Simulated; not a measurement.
# BeTe (model cell, started as NiAs type): phonons and vibrational spectra, part 2 of 2

Wanted: vibrations and spectra of BeTe (model cell, started as NiAs type); the cell is already relaxed. After the zone centre comes a 3×3×2 q mesh on a 12×12×8 k mesh.

DFT PBEsol, scalar-relativistic, plane waves, PAW; PAW set soft_1.

So far. Step 2 (Linear response at the zone centre): Before it was imposed, the acoustic sum rule was missed by 6.3e-5 eV/Å². Small misses are needed for a sound result but don't prove that mesh and cutoff are converged. The lowest optical mode is imaginary, 177.7i cm⁻¹, so the energy falls along it.

The structure was built from a prototype and need not be the compound's stable phase.

### Step 3. Response at finite wavevector

Stability and thermal properties need the whole zone. Linear response on a 3×3×2 q mesh gives force constants as far as a supercell of that size would.

input.yaml reads:

```yaml
crystal:
  lattice:
    - [3.8041549245, 3.0095e-06, 0.0]
    - [-1.9020800686, 3.2944932997, 0.0]
    - [0.0, 0.0, 5.9705706209]
  atoms:
    - { symbol: Be, position: [0.0, 0.0, 0.0] }
    - { symbol: Be, position: [0.0, 0.0, 0.5] }
    - { symbol: Te, position: [0.3333333333, 0.6666666667, 0.25] }
    - { symbol: Te, position: [0.6666666667, 0.3333333333, 0.75] }
kpoints:
  mp_grid: { grid: [12, 12, 8] }
hamiltonian:
  xc: pbesol
  pseudopotentials: { kind: paw, paw: { folder: soft_1 }, xc_functional: pbe }
scf:
  occupations: { method: methfessel_paxton, width: 0.2 }
output:
  eigenvalues: true
phonons:
  method: dfpt
  qmesh: [3, 3, 2]
  temperatures: { t_max: 1000, t_step: 50 }
  qpath:
    path:
      - [[0.0, 0.0, 0.0], [0.5, 0.0, 0.0], [0.33333333, 0.33333333, 0.0], [0.0, 0.0, 0.0], [0.0, 0.0, 0.5], [0.5, 0.0, 0.5], [0.33333333, 0.33333333, 0.5], [0.0, 0.0, 0.5]]
      - [[0.5, 0.0, 0.5], [0.5, 0.0, 0.0]]
      - [[0.33333333, 0.33333333, 0.5], [0.33333333, 0.33333333, 0.0]]
    npoints: 10
```

Launch:

```console
> dft run input.yaml --threads 4 --pin off --max-ram 10240MiB --backend cpu --events-out ev --progress --plain --runs-dir out
```

Numbers of over 12 decimals in the logs are rounded to 6 here.

Log:

```text
Warning: phonons: the dynamical matrix that this run interpolates holds no multipole term above the dipole-dipole one, and a site of this crystal is no centre of inversion, so its interpolated transverse optical and acoustic branches and sound speeds can stay off near Gamma, and the density of states and the thermodynamics with them. What a run solves at a wave vector of phonons.qpoints, Gamma apart, where the deck admits one, is free of this, and under fd what a larger phonons.supercell samples
[...]
Crystal: 4 atoms, lattice volume = 74.828 Å³
Basis set: ecut = 420 eV, 1459 PW (Γ), exchange–correlation on 54×54×80 points (8 copies of the dense FFT grid, shifted against one another)
Bands: 22, of which v1, the nominal top of the filled ones, is band 18 counted from 1 (17 counted from 0)
Symmetry: 24 space group operations
k-points: 95 of 1152
[...]
SCF iter   1: F=—  HF=-13983.629947 eV  |F-HF|=—  |Δ(HF+E_count)|=         —  Δρ=1.83e-2  dr2=2.05e-1  ethr=3.10e-3  ⟨swp⟩=6.4  Hψ=10515  notcnv=0
[...]
SCF iter  10: F=-13983.591155 eV  HF=-13983.591155 eV  |F-HF|=3.64e-12  |Δ(HF+E_count)|=  1.09e-11  S|Δr|=    0.00e0  Δρ=3.27e-8  dr2=1.10e-12  ethr=1.00e-12  ⟨swp⟩=6.1  Hψ=9177  notcnv=0
SCF 1 converged in 10 iterations: F = -13983.591155 eV  dr2 = 1.10e-12
[...]
iter 1 solved again at ethr=2.86e-7 eV; its pass at ethr=3.10e-3 eV (dr2=1.03e-4 eV) is discarded
SCF iter   1: F=—  HF=-13983.591157 eV  |F-HF|=—  |Δ(HF+E_count)|=         —  Δρ=1.37e-6  dr2=7.20e-10  ethr=2.86e-7  ⟨swp⟩=3.1  Hψ=16141  notcnv=0
eigensolver tolerance schedule: the retry pair's looser diagonalisation over-reported the residual by 142860.59 of it (diagonalisation noise at an unbounded share of the residual, at the tolerance the schedule requests for it); recorded, not acted on — ethr = c·dr2/N_el stays at c = 1.0e-1
[...]
SCF iter   2: F=—  HF=-13983.591155 eV  |F-HF|=—  |Δ(HF+E_count)|=   1.75e-6  S|Δr|=    0.00e0  Δρ=6.70e-7  dr2=1.47e-10  ethr=2.00e-12  ⟨swp⟩=4.0  Hψ=6127  notcnv=0
[...]
SCF iter   5: F=-13983.591155 eV  HF=-13983.591155 eV  |F-HF|=3.64e-12  |Δ(HF+E_count)|=  2.00e-11  S|Δr|=    0.00e0  Δρ=1.44e-7  dr2=8.09e-12  ethr=1.00e-12  ⟨swp⟩=2.4  Hψ=4691  notcnv=0
SCF 2 converged in 5 iterations: F = -13983.591155 eV  dr2 = 8.09e-12
phonons: the bands overlap, so this run is a metal and interpolates without the dipole-dipole term. If the crystal is really an insulator or semiconductor, its LO-TO splitting is missing
NSCF: frozen V_eff on 95 k-points
[...]
DFPT response loops at q = (0, 0, 0) (fractional): preconditioner auto → Kerker (q_TF=auto, 2.415 Å⁻¹) (partly filled bands, converged f_vac=0.000); β = 1.00, the filter's whole step (`scf.mixing.beta` (0.50) is not read by the response loops under this deck's `scf.mixing.preconditioner`; to damp them name `kerker` or `kerker_dos`, under which they read `scf.mixing.beta`, and type it under 1.00, their step now; both keys bind the ground state too); Broyden in place of MSR1
[...]
SCF converged after 10 iterations
[...]
Free energy (F): -13983.591155 eV
[...]
Internal energy: -13983.591475 eV  (E = F + TS)
E sigma→0 (E₀):  -13983.591235 eV
Entropy (-TS):   0.000321 eV (0.080 meV/atom)
Fermi energy:    10.300868 eV
[...]
--- Band table (eV; the first three rows and the last of 95) ---
  k-point 0: bands = [... 14 lower, 9.5205, 9.7648, 9.7648, 10.6962, 12.5532, 12.8174, 13.9520, 13.9520]
  k-point 1: bands = [... 14 lower, 9.5411, 9.7705, 9.7705, 10.1788, 12.5844, 12.9392, 13.8721, 13.8721]
  k-point 2: bands = [... 14 lower, 9.5966, 9.5966, 9.7796, 9.7796, 12.6723, 13.0514, 13.7140, 13.7140]
  k-point 94: bands = [... 14 lower, 4.6991, 4.6991, 9.9402, 9.9402, 12.4950, 12.4950, 12.9194, 12.9194]
--- Phonons (Γ-DFPT): 4 representative perturbations + reference (Σ response iterations 13) ---
  ASR residual: 6.522e-5 → 0.000e0 eV/Å²; symmetrization residual: 5.862e-7 eV/Å²
  ASR residual per site (eV/Å²): 6.52e-5 6.52e-5 2.63e-5 2.63e-5
[...]
--- Phonons (arbitrary-q DFPT): 6 irreducible q on the 3×3×2 mesh ---
  q = [0.0000, 0.0000, 0.0000] (star 1, of the zone-centre solve; hermiticity 1.23e-7, symmetrization 5.16e-8): -177.71 -0.00 -0.00 0.00 82.80 82.80 105.29 105.29 148.76 230.36 230.36 379.37
  q = [0.0000, 0.0000, -0.5000] (star 1, 4 solved perturbations in 1176 linear systems a pass and spin channel, the states on 580 of 1152 k-point pairs; hermiticity 5.59e-8, symmetrization 3.01e-8): 38.04 38.04 38.04 38.04 107.97 107.97 223.58 223.58 223.58 223.58 314.22 314.22
[...]
sum rule: each row above includes the acoustic sum rule's correction from the zone centre's row sums; it moved no ω² by more than (1.40 cm⁻¹)²
  mesh force constants: q→R imaginary residual 0.00e0; ASR residual 6.522e-5 → 0.000e0 eV/Å²; symmetrization residual 7.105e-15 eV/Å²
  interpolated dispersion: 93 rows × 12 modes
  density of states and harmonic sums: on the 21×21×12 q-mesh, interpolated from the force constants of a 3×3×2 supercell (no non-analytic term)
  largest difference from the sums on the solved wave vectors: F 2.04e-2 eV, S 3.75e-5 and C_V 1.71e-5 eV/K
  zero-point energy: 0.106542 eV/cell   skipped modes (ω ≤ 0): 393, of them read as no rigid motion or as one in doubt: 390 (1.198e0 modes/cell left out, lowest -177.71 cm⁻¹)   left out of the sums: 9.99e-2 of the cell's modes: C_V's classical limit lies that fraction below 3 k_B per atom; for a crystal, a wire or a layer, F and S can be off by more, and a phonons.interpolated_qmesh denser along its periods is the remedy for the sampling
```

The job ended after 12 min (4 threads of Arm Neoverse V1, shared host; peak memory 4.4 GiB).

This step gave:

```yaml
sum_rule_residual_before_enforcement: 6.52e-5 eV/Å²
lowest_frequency_on_the_path: -177.7 cm⁻¹
highest_frequency_on_the_path_or_at_a_solved_wavevector: 400 cm⁻¹
lowest_mode_on_the_q_mesh_acoustic_modes_at_gamma_apart: -177.7 cm⁻¹
```

Frequencies (cm⁻¹) solved at each irreducible wavevector; negative means imaginary. Frequencies by wavevector, by row:

```tsv
q in reciprocal lattice units	star	mode 1	mode 2	mode 3	mode 4	mode 10	mode 11	mode 12
0 0 0	1	-177.7	0	0	0	230.4	230.4	379.4
0 0 -0.5	1	38	38	38	38	223.6	314.2	314.2
0 0.3333 0	6	-138.4	51.6	55.4	72	213.5	220	378
0 0.3333 -0.5	6	62	62	83.3	83.3	207.9	281.1	281.1
0.3333 0.3333 0	2	-115.5	-71.5	94.6	94.6	229.5	254.1	254.1
0.3333 0.3333 -0.5	2	-58.2	-58.2	60.5	60.5	196.9	331.2	331.2
```

Interpolated from a 3×3×2 q mesh. Phonon branches along the path, in cm⁻¹:

```tsv
point	branch 1	branch 2	branch 3	branch 4	branch 9	branch 10	branch 11	branch 12
Γ	-178	0	0	0	149	230	230	379
halfway	-148	39	48	84	177	229	270	349
M	-134	-66	44	59	190	228	228	400
halfway	-124	-70	82	96	199	227	229	354
K	-116	-72	95	95	230	230	254	254
halfway	-140	42	46	82	192	210	286	337
Γ	-178	0	0	0	149	230	230	379
halfway	25	25	49	49	169	235	235	374
A	38	38	38	38	224	224	314	314
halfway	70	70	70	70	211	211	272	272
L	-71	-71	72	72	208	208	296	296
halfway	-62	-62	65	65	200	200	316	316
H	-58	-58	61	61	197	197	331	331
halfway	64	64	77	77	203	203	281	281
A	38	38	38	38	224	224	314	314
jump to L	-71	-71	72	72	208	208	296	296
halfway	-96	-69	71	76	194	223	239	370
M	-134	-66	44	59	190	228	228	400
jump to H	-58	-58	61	61	197	197	331	331
halfway	-99	-54	77	77	200	200	304	304
K	-116	-72	95	95	230	230	254	254
```

Tetrahedra on a 21×21×12 mesh, mean over bins of 5 cm-1. Interpolated from a 3×3×2 q mesh. Table of phonon density of states by wavenumber; read off at these points:

```tsv
wavenumber (cm⁻¹)	phonon density of states (1/cm⁻¹/cell)
-178	3.0e-5
-162	9.7e-4
-148	0.00211
-132	0.00858
-112	0.0104
-98	0.00643
-82	0.00584
-68	0.0197
-52	0.0143
-38	0.00569
-22	0.0036
-8	0.00327
12	0.0039
28	0.00879
42	0.0272
58	0.0457
62	0.0707
72	0.0608
78	0.0699
88	0.0319
98	0.0600
102	0.0550
122	0.0361
138	0.0296
152	0.0246
168	0.0502
182	0.0240
198	0.0747
212	0.0478
232	0.0298
248	0.0106
262	0.0142
278	0.0199
292	0.0133
308	0.0116
322	0.0191
338	0.0145
358	0.00794
372	0.00537
388	0.0026
402	0
```

The partial phonon density of states has structure finer than the step of the table below, so its rows give means over 20 cm⁻¹, whole bins alone (the curve runs from -188 to 421 cm⁻¹). Peaks (cm⁻¹: height): Be -126.4: 0.0135, 199.2: 0.0558, 268.1: 0.0178, 325.6: 0.0185; Te -65.1: 0.00841, 65.1: 0.0619.

Phonopy on the run's constants, 17x17x9 mesh, Gaussian sigma 4.4 cm-1. Interpolated from a 3×3×2 q mesh. The partial phonon density of states by wavenumber; means over each step; values in 1/cm⁻¹/cell:

```tsv
wavenumber (cm⁻¹)	Be	Te
-160	8.9e-4	4.5e-5
-140	0.00535	2.0e-4
-120	0.00987	1.8e-4
-100	0.00648	3.8e-4
-80	0.00645	0.00192
-60	0.00960	0.00774
-40	0.00415	0.00349
-20	0.00140	0.00187
0	4.4e-4	7.8e-4
20	0.00135	0.00437
40	0.00315	0.0214
60	0.00485	0.0522
80	0.00700	0.0532
100	0.00716	0.0457
120	0.00500	0.0391
140	0.00448	0.0270
160	0.0129	0.0177
180	0.0213	0.00988
200	0.0506	0.00779
220	0.0370	0.00252
240	0.0160	9.3e-4
260	0.0134	4.2e-4
280	0.0166	3.9e-4
300	0.0119	1.9e-4
320	0.0167	1.9e-4
340	0.0138	2.1e-4
360	0.00716	1.1e-4
380	0.00404	5.7e-5
400	8.9e-4	1.1e-5
```

Symmetry leaves 6 wavevectors to solve. The lowest mode among them, the acoustic zeros apart, lies at Γ and is imaginary, 177.7i cm⁻¹, so the energy falls along it.

### Step 4. Another isotope

An isotope changes the mass and not the force constants, so no new electronic calculation is needed; the shifts show which modes move this element.

The same force constants with the mass of Te changed from 127.600 to 129.906 u (phonopy, no LO-TO term). Both lists are sorted by frequency; levels can cross, so a row need not hold one and the same mode. Modes under 3 cm⁻¹ are left out. Isotope shifts, by row, the first 40 of 45 rows:

```tsv
q	rank	natural mass (cm⁻¹)	changed mass (cm⁻¹)
0 0 0	1	-177.7	-177.6
0 0 0	5	82.8	82.8
0 0 0	6	82.8	82.8
0 0 0	7	105.3	104.3
0 0 0	8	105.3	104.3
0 0 0	9	148.8	147.4
0 0 0	10	230.4	230.2
0 0 0	11	230.4	230.2
0 0 0	12	379.4	379.4
0 0 -0.5	1	38.04	37.75
0 0 -0.5	2	38.04	37.75
0 0 -0.5	3	38.04	37.75
0 0 -0.5	4	38.04	37.75
0 0 -0.5	5	108	107
0 0 -0.5	6	108	107
0 0 -0.5	7	223.6	223.3
0 0 -0.5	8	223.6	223.3
0 0 -0.5	9	223.6	223.3
0 0 -0.5	10	223.6	223.3
0 0 -0.5	11	314.2	314.2
0 0 -0.5	12	314.2	314.2
0 0.3333 0	1	-138.4	-138.4
0 0.3333 0	2	51.65	51.21
0 0.3333 0	3	55.4	54.91
0 0.3333 0	4	71.98	71.46
0 0.3333 0	5	87.13	86.44
0 0.3333 0	6	120.1	119.1
0 0.3333 0	7	126.7	125.6
0 0.3333 0	8	203	203
0 0.3333 0	9	203.5	203.4
0 0.3333 0	10	213.5	213.2
0 0.3333 0	11	220	219.5
0 0.3333 0	12	378	378
0 0.3333 -0.5	1	62.06	61.59
0 0.3333 -0.5	2	62.06	61.59
0 0.3333 -0.5	3	83.35	82.67
0 0.3333 -0.5	4	83.35	82.67
0 0.3333 -0.5	5	97.33	96.81
0 0.3333 -0.5	6	97.33	96.81
0 0.3333 -0.5	7	166.7	165.9
```

A mode of this element alone would shift by -0.89 %. The highest zone-centre frequency without the field goes from 379.4 to 379.4 cm⁻¹ (+0.0 %).

### Step 5. Outcome

```
space group (within 0.01 Å)                             : P6_3/mmc
volume per atom                                         : 18.7 Å³
electronic character                                    : no gap on this mesh
highest optical mode at the zone centre (no LO-TO term) : 379 cm⁻¹
lowest optical zone-centre mode                         : -178 cm⁻¹
lowest mode on the q mesh (acoustic modes at Γ apart)   : -178 cm⁻¹
highest frequency on the path or at a solved wavevector : 400 cm⁻¹
imaginary modes on the 3×3×2 q mesh                     : yes
```

Modes are clearly imaginary (beyond 10i cm⁻¹) at 4 of the 6 irreducible wavevectors, most at Γ (177.7i cm⁻¹), so this structure is not a minimum of the energy. The optical modes at Γ span -178 to 379 cm⁻¹ (negative means imaginary). The highest mode in this list at Γ, 379.4 cm⁻¹, is mostly motion of Be (100 % of the kinetic energy). With no gap, or one that is small against the smearing, the frequencies hang on the k mesh and the smearing, most of all near Kohn anomalies. Spin-orbit coupling is left out, which can matter for the heavy elements here. The PAW files were made for PBE and serve the other functionals too. A phonon run warned that its eigensolver left some bands unconverged in a pass. The starting cell was built on a prototype and not taken from a measurement, so the phase need not exist. These are harmonic frequencies at zero temperature: anharmonic shifts, linewidths and thermal expansion are left out.

[Logs are printed without paths, hosts, clocks, repeated set-up lines and the standing remarks that a program may print on its own settings, such as how far it seeks lower states.]

[Hosts, paths, dates, database ids (printed as entryN), source tags and the programs' standing remarks are cut or masked in the printed files.]
